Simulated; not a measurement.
Records of electronic-structure calculations.

### Simulated STM of Ir(210)

The cell holds 11 atoms: 11 Ir. Its edges and angles: a = 3.840 Å, b = 4.703 Å, c = 25.587 Å, α = 90.0°, β = 90.0°, γ = 114.1°. Vacuum lies along c.

* method: plane-wave DFT, PBE-D3(BJ), built-in PAW; Tersoff-Hamann images (and 1 further level or step)
* program: unnamed code
* settings of one run: cutoff 420 eV, 18×14×1 k-mesh, Fermi-Dirac occupations, smearing width 0.05 eV, surface Ir(210), biases (-0.2, -0.7, -1.5, 0.2, 0.7, 1.5) V, heights (3.5) Å, PAW set soft 2
* cost: 4 runs, 18 min in all on 4 threads of Arm Neoverse V1, shared host (the runs of this entry)
* notes: The program’s warnings: xc potential rough in thin density. The in-plane cell was held at the value typed in, not relaxed. Spin-orbit coupling is left out, which matters for the bands of elements this heavy.
* work function: 4.96 eV
* filled states, sample bias -0.2 V, setpoint the mean density at 3.5 Å: corrugation 0.43 Å, highest over Ir
* filled states, sample bias -0.7 V, setpoint the mean density at 3.5 Å: corrugation 0.47 Å, highest over Ir
* filled states, sample bias -1.5 V, setpoint the mean density at 3.5 Å: corrugation 0.39 Å, highest over Ir
* empty states, sample bias +0.2 V, setpoint the mean density at 3.5 Å: corrugation 0.51 Å, highest over Ir
* empty states, sample bias +0.7 V, setpoint the mean density at 3.5 Å: corrugation 0.52 Å, highest over Ir
* empty states, sample bias +1.5 V, setpoint the mean density at 3.5 Å: corrugation 0.54 Å, highest over Ir

The bright spots lie over Ir in the filled states and over Ir in the empty states, with corrugations from 0.39 to 0.54 Å. Between 3 and 5 Å the density falls as exp(−2κz) with κ from 1.12 to 1.28 Å⁻¹, so the current drops by a factor of 9.5 to 13 per ångström.

[Hosts, paths, dates, database ids (printed as entryN), source tags and the programs' standing remarks are cut or masked in the printed files.]
